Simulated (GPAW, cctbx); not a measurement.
## Bonding in GaAs with C on a As site as X-rays see it

Question: by how much does bonding change the X-ray structure factors of GaAs with C on a As site, and what does a routine refinement make of it?

The cell is our own: GaAs with C on a As site, neutral, in a cell of 16 atoms, repeated periodically, so this is a dense ordered array of defects; cell and atoms are relaxed. All numbers below are calculated.

**1. Find the equilibrium geometry**

The density hangs on the geometry, so cell and atoms are relaxed first, with the symmetry held. The cutoff is set higher than for the density because stress converges slowly with plane waves.

Settings: GPAW 26.7.0, PBE, 670 eV, 2×2×2 k-points, Fermi–Dirac width 0.1 eV, spin-polarised, BFGS to 0.04 eV/Å.

```console
$ OMP_NUM_THREADS=1 mpirun -n 4 gpaw python run.py > gpaw.log
```

```text
BFGS:    0      -64.501894        1.945841
BFGS:    1      -64.716971        1.866721
BFGS:    2      -65.710477        1.297990
BFGS:    3      -66.237822        0.405383
...
BFGS:   10      -66.478569        0.114424
BFGS:   11      -66.479952        0.075389
BFGS:   12      -66.481473        0.028564
cell  7.9656 7.9656 7.9656  60.00 60.00 60.00
volume 357.384 A^3, largest force 0.029 eV/A, largest stress 0.03 GPa
```

After 12 steps the volume has changed by -6.0 % and the energy by -1.980 eV; the largest stress left is 0.03 GPa. It took 6 min on 4 cores of Arm Neoverse V2 (shared host), peak memory 1.8 GiB.

Shortest distances after relaxation: C–Ga 2.106 Å, As–Ga 2.452 Å, Ga–Ga 3.440 Å, As–As 3.917 Å.

Relaxed structure: F-43m (no. 216), a = 11.2650 Å, b = 11.2650 Å, c = 11.2650 Å, α = 90.00°, β = 90.00°, γ = 90.00°.

| atom | mult. | x | y | z |
| --- | --- | --- | --- | --- |
| As1 | 24 | 1/4 | 1/4 | 0.5041 |
| As2 | 4 | 1/2 | 0 | 0 |
| Ga1 | 16 | 0.3920 | 0.1080 | 0.6080 |
| Ga2 | 16 | 0.3726 | 0.8726 | 0.8726 |
| C1 | 4 | 0 | 0 | 0 |

**2. Density and charge transfer**

X-rays see the whole electron density, so the PAW density is rebuilt with its core regions. Subtracting spherical free atoms from the same code cancels the cores and leaves the deformation density Δρ, the part due to bonding.

Settings: PBE, 550 eV, 3×3×3 k-points, Fermi–Dirac width 0.1 eV, spin-polarised; supercell of 16 atoms.

```console
$ OMP_NUM_THREADS=1 mpirun -n 4 gpaw python run.py > gpaw.log
```

```text
|iter:   1|       0s |  -69.653610 | -0.64 |       |  +0.7818|
|iter:   2|       3s |  -68.998906 | -2.34 | -0.81 |  +0.7485|
|iter:   3|       5s |  -67.579381 | -1.40 | -0.85 |  +0.4240|
...
|iter:   9|      21s |  -67.501402c| -6.76 | -3.36 |  +0.0053|
|iter:  10|      23s |  -67.501405c| -7.63c| -3.82 |  +0.0031|
|iter:  11|      25s |  -67.501405c| -7.69c| -4.10c|  +0.0011|
```

```text
grid (90, 90, 90)  electrons 485.000  moved by bonding 3.618 e
deformation density beyond 0.5 A of the nuclei: max 0.168, min -0.061 e/A^3
```

Deformation density in a plane through the shortest contact of the C atom at the origin, in 0.01 e/Å³ (clipped at ±99); x from -1.6 to 3.7 Å, y from 2.4 down to -2.4 Å:

```text
  2  -5  -2   .  -6  -5  -3  -2  -2  -1  -1  -1  -1  -1  -1  -1
  1  -5   .   .  -2  -6  -4  -2  -2  -2  -2  -1  -1  -1  -1  -1
 -1  -6   .   .  -5  -3  -2  -2  -2  -2  -2  -1  -1  -1  -1  -1
 -2  -4  -2   2   6   6   2   0  -1  -3  -4  -3  -1   0   0  -1
 -1   0   5  14  16  10   6   4   0  -4  -6  -5  -3  -1   0  -1
 -1   1   4   8   .   .   8  11   4  -5   .   .  -6  -3  -1  -1
 -1   0   1  -2   .   .  11  17   6  -5   .   .  -4  -4  -2  -1
 -1   0   3   4   .   .   6  11   4  -5   .   .  -5  -2  -1  -1
 -1   0   3   6   5   2   2   3   0  -4  -5  -2   3   5   3   1
 -2  -1   0   2   2   1   0   0  -1  -2   0   6  10  10   5   1
 -2  -2  -1  -1  -1  -1  -1  -1  -1  -1   1   4   7   4   1   0
 -2  -2  -2  -2  -1  -1  -1  -1  -1  -1  -1  -1  -3   .   .  -2
 -1  -1  -1  -1  -1  -1  -1  -1  -1  -1  -1  -3  -5   .   .   .
```

Atoms in or within 0.15 Å of the plane: As (3.3, -2.3), Ga (2.1, 0.0), Ga (-0.7, 2.0), C (0.0, 0.0) Å. Dots mark points within about 0.45 Å of a nucleus; large values next to them are atomic features.

Along the shortest contact from the C atom at the map's origin, C–Ga at 2.11 Å, Δρ is +0.13 e/Å³ at the midpoint and highest, +0.17, 0.83 Å from C (points within 0.5 Å of a nucleus left out): a bond charge, the mark of covalency, pulled towards C. At the midpoints of other shortest contacts it is +0.12 (As–Ga, 2.45 Å) e/Å³. Point values carry grid noise of about 0.01 e/Å³. The moments given at the start die out. The run needed 11 iterations, 40 s.

Voronoi charges that stand out: C16 -0.425, Ga8 +0.225, Ga9 +0.225, Ga10 +0.225, Ga12 +0.225, Ga11 +0.118 e; medians by element: As -0.134, Ga +0.171, C -0.425 e.

**3. Structure factors**

The Fourier components of Δρ, added to those of the free atoms, give the static X-ray structure factors; the Mott–Bethe relation turns them into the Fourier components V of the potential that fast electrons feel.

```text
static structure factors of the conventional cell: F in electrons, V (Mott-Bethe) in volts
   h  k  l      d  |F| table  |F| free   |F| DFT   change   |V| free  |V| DFT  change %
   1  1  1  6.5039    55.769    55.785    55.765   -0.021     0.290    0.283     -2.2
   0  2  0  5.6325    17.880    17.911    17.707   -0.204     0.025    0.005    -81.5
   0  2  2  3.9828    77.647    77.720    76.970   -0.750     0.343    0.381     11.1
   1  3  1  3.3965    59.562    59.643    58.766   -0.877     0.224    0.257     14.5
   2  2  2  3.2519  1153.285  1154.134  1158.989    4.855     6.661    6.493     -2.5
   0  4  0  2.8162    11.802    11.248     7.843   -3.405     0.293    0.206    -29.6
   1  3  3  2.5844   186.223   186.208   185.080   -1.128     0.829    0.854      2.9
   0  4  2  2.5189   155.421   155.406   154.455   -0.951     0.666    0.685      2.9
   2  4  2  2.2995   168.563   168.323   167.299   -1.024     0.736    0.753      2.3
   3  3  3  2.1680   204.531   204.042   203.147   -0.895     0.960    0.972      1.3
   1  5  1  2.1680   241.511   241.034   240.227   -0.807     1.034    1.046      1.2
   0  4  4  1.9914  1367.317  1364.076  1361.413   -2.663     6.177    6.211      0.5
   1  5  3  1.9041   108.025   107.685   107.270   -0.415     0.396    0.400      1.2
   2  4  4  1.8775    68.910    68.686    68.347   -0.339     0.266    0.270      1.3
```

The largest X-ray change is +4.86 e on 222, 0.4 % of |F|. For electrons V goes as (Z − F)/g², and among components above 0.1 V the largest relative change is this: |V| of 040 moves by -29.6 % (0.29 to 0.21 V) against -30.3 % in |F|. The last three rows still change by up to 2.66 e; the table stops while the angles are still low. The tabulated Hartree–Fock atoms differ from the free DFT atoms by up to 3.24 e, so the choice of reference atom matters too.

The weak rows with an odd index exist only through the defect array; among them the largest relative change is on 131, which goes from 59.64 to 58.77 e (-1.5 %).

**4. What a spherical-atom refinement makes of it**

Routine crystallography fits spherical atoms. To see the bias, intensities are simulated from tabulated atoms plus the DFT change ΔF, so that bonding alone can misfit (12038 reflections of the full sphere, merged to the counts below, to 0.5 Å, 1 % proportional noise plus counting noise, assumed isotropic U as listed, Δρ smeared by the mean U) and refined with cctbx over different ranges.

| range | data | R1 | GooF | U As1 (true 0.0032) | U As2 (true 0.0032) | U Ga1 (true 0.0032) | U Ga2 (true 0.0032) | largest shift (Å) | Δρ max, min (e/Å³) |
| --- | --- | --- | --- | --- | --- | --- | --- | --- | --- |
| all data | 653 | 0.0045 | 0.98 | 0.0032 | 0.0032 | 0.0032 | 0.0032 | 0.0001 | 0.23, -0.25 |
| low resolution, d > 0.84 | 164 | 0.0036 | 1.00 | 0.0030 | 0.0032 | 0.0031 | 0.0030 | 0.0002 | 0.08, -0.09 |
| high order, d < 0.75 | 437 | 0.0052 | 0.95 | 0.0032 | 0.0032 | 0.0032 | 0.0032 | 0.0000 | 0.17, -0.15 |
| occupancies free, d > 0.7 | 257 | 0.0036 | 1.01 | 0.0031 | 0.0033 | 0.0032 | 0.0032 | 0.0002 | 0.10, -0.13 |

With all data GooF is 0.98, so at this noise the bonding hardly shows; the top residual peak lies 2.39 Å from Ga and 2.39 Å from Ga. No U is off by more than 3 s.u. at low resolution. With As1 held at 1 and the scale free, the other occupancies refine to As2 1.002(0.002), Ga1 1.001(0.001), Ga2 1.001(0.001) and C1 1.031(0.015), within three s.u. of full.

**5. Answer**

Bonding moves 3.62 e in the primitive cell of GaAs with C on a As site and changes the structure factors of the conventional cell in the table above by at most 4.86 e (222, 0.4 %), and among reflections above 2 % of the strongest by up to 1.5 % (131). The shortest bond, C–Ga, has Δρ = +0.13 e/Å³ at its midpoint, a covalent bond charge. With all data GooF is 0.98, so at this noise the bonding hardly shows. Limits: static density, frozen cores, no spin–orbit coupling; a small neutral cell, so defects interact.

[Outputs are excerpts: Python notices, other lines and further rows are left out; steps that failed or that the build refused (PBEsol, TPSS) are not shown.]

[Logs are printed without paths, hosts, clocks, repeated set-up lines and the standing remarks that a program may print on its own settings, such as how far it seeks lower states.]
